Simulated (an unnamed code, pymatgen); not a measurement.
# Indexing a powder pattern

Radiation: Cu Kα (mean) X-rays, λ = 1.54184 Å. One phase. Its formula is Na3Li.

Simulated with pymatgen: kinematic powder X-ray diffraction, neutral independent atoms without anomalous dispersion, Lorentz-polarisation factor of an unpolarised beam without monochromator; no thermal factor. Listed are lines of intensity 0.1 or more between 5° and 55°.

2θ in degrees (relative intensity): 14.115 (4.4), 20.882 (21), 24.574 (8.2), 28.450 (24), 30.903 (26), 32.462 (100), 34.122 (1.1), 37.939 (2.7), 39.874 (4.4), 41.134 (4.5), 42.501 (15), 43.258 (1.8), 46.149 (0.4), 49.429 (2.0), 49.707 (2.3), 50.379 (18), 52.590 (0.3), 54.104 (1.7)

Find the lattice, the cell and the symmetry.

A cell with hexagonal axes accounts for every line: 1/d² = 4(h² + hk + k²)/(3a²) + l²/c². Least squares over the listed lines gives 4/(3a²) = 0.025400 and 1/c² = 0.029859 Å⁻².

| 2θ (°) | 1/d² obs | hkl | 1/d² calc |
| --- | --- | --- | --- |
| 14.115 | 0.02540 | 100 | 0.02540 |
| 20.882 | 0.05526 | 101 | 0.05526 |
| 24.574 | 0.07620 | 110 | 0.07620 |
| 28.450 | 0.10160 | 200 | 0.10160 |
| 30.903 | 0.11943 | 002 | 0.11944 |
| 32.462 | 0.13146 | 201 | 0.13146 |
| 34.122 | 0.14483 | 102 | 0.14483 |
| 37.939 | 0.17780 | 210 | 0.17780 |
| 39.874 | 0.19564 | 112 | 0.19563 |
| 41.134 | 0.20766 | 211 | 0.20766 |
| 42.501 | 0.22104 | 202 | 0.22103 |
| 43.258 | 0.22860 | 300 | 0.22860 |
| 46.149 | 0.25846 | 301 | 0.25846 |
| 49.429 | 0.29413 | 103 | 0.29413 |
| 49.707 | 0.29723 | 212 | 0.29723 |
| 50.379 | 0.30480 | 220 | 0.30480 |
| 52.590 | 0.33020 | 310 | 0.33020 |
| 54.104 | 0.34803 | 302 | 0.34803 |

Cell: a = 7.2452 Å, c = 5.7871 Å; volume 263.1 Å³.

In the true structure no condition holds for general hkl: the lattice is primitive. Further conditions: hhl: l=2n (conditions on zones mark glide planes, those on rows screw axes). Absences alone leave P31c, P-31c, P6_3mc, P-62c and P6_3/mmc; intensities must choose among them.

In the model, 2 formula units of Na3Li fill the cell, 32.9 Å³ a site, density 0.96 g/cm³.

The pattern was computed from this structure, Na3Li, P6_3/mmc (no. 194):

| site | atom | x | y | z |
| --- | --- | --- | --- | --- |
| 6h | Na | 0.8294 | 0.1706 | 3/4 |
| 2d | Li | 2/3 | 1/3 | 1/4 |

The structure is made up (other elements in a known structure type) and was relaxed with DFT (PBE) in that symmetry; it need not be stable.

Measured cost of the runs behind these results (Na3Li), all on 4 threads of Arm Neoverse V2, shared host:

| program | run | level | atoms | k-mesh | cutoff | wall time |
| --- | --- | --- | --- | --- | --- | --- |
| pymatgen | X-ray powder pattern | – | – | – | – | 1.2 s |
| unnamed code | cell relaxation | PBE | 8 | 4×4×5 | 420 eV | 9 s |

[A formula made up here can match a known compound.]
